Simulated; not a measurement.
Records of electronic-structure calculations.

```
1T-NbSSe monolayer in a perpendicular field
1.0
     3.39094    0.00000    0.00000
    -1.69547    2.93664    0.00000
     0.00000    0.00000   21.22707
Se Nb S
1 1 1
Direct
  0.66667 0.33333 0.42399
  0.00000 0.00000 0.50495
  0.33333 0.66667 0.57601
# method: plane-wave DFT, PBE-D3(BJ), built-in PAW (set soft_1); PAW set soft_1 (and 1 further level or step)
# program: unnamed code
# settings of one run: cutoff 420 eV, 18×18×1 k-mesh, smearing width 0.02585 eV, 1 layers, stack 1T-NbSSe monolayer, PAW set soft 1
# cost: 4 runs, 2.2 min in all on 2 threads of Arm Neoverse V2, shared host (the runs of this entry)
# notes: The program’s warnings: xc potential rough in thin density. There is no gap over 0.03 eV, with or without the field. The first relaxation ran with spin and lost its moment, and the later runs have none; other magnetic states were not tried. Spin-orbit coupling is left out.
# gap without field: none
# work function, upper face: 5.29 eV
# step between the vacuum levels: 0.443 eV
# equivalent conductor thickness, atoms held: 5.29 Å
```

[Logs are printed without paths, hosts, clocks, repeated set-up lines and the standing remarks that a program may print on its own settings, such as how far it seeks lower states.]

[Hosts, paths, dates, database ids (printed as entryN), source tags and the programs' standing remarks are cut or masked in the printed files.]

[Maps of the electrostatic potential energy from the program leave out the sawtooth potential of an applied field or a dipole correction, so their vacuum need not be flat; planar profiles and work functions include it.]
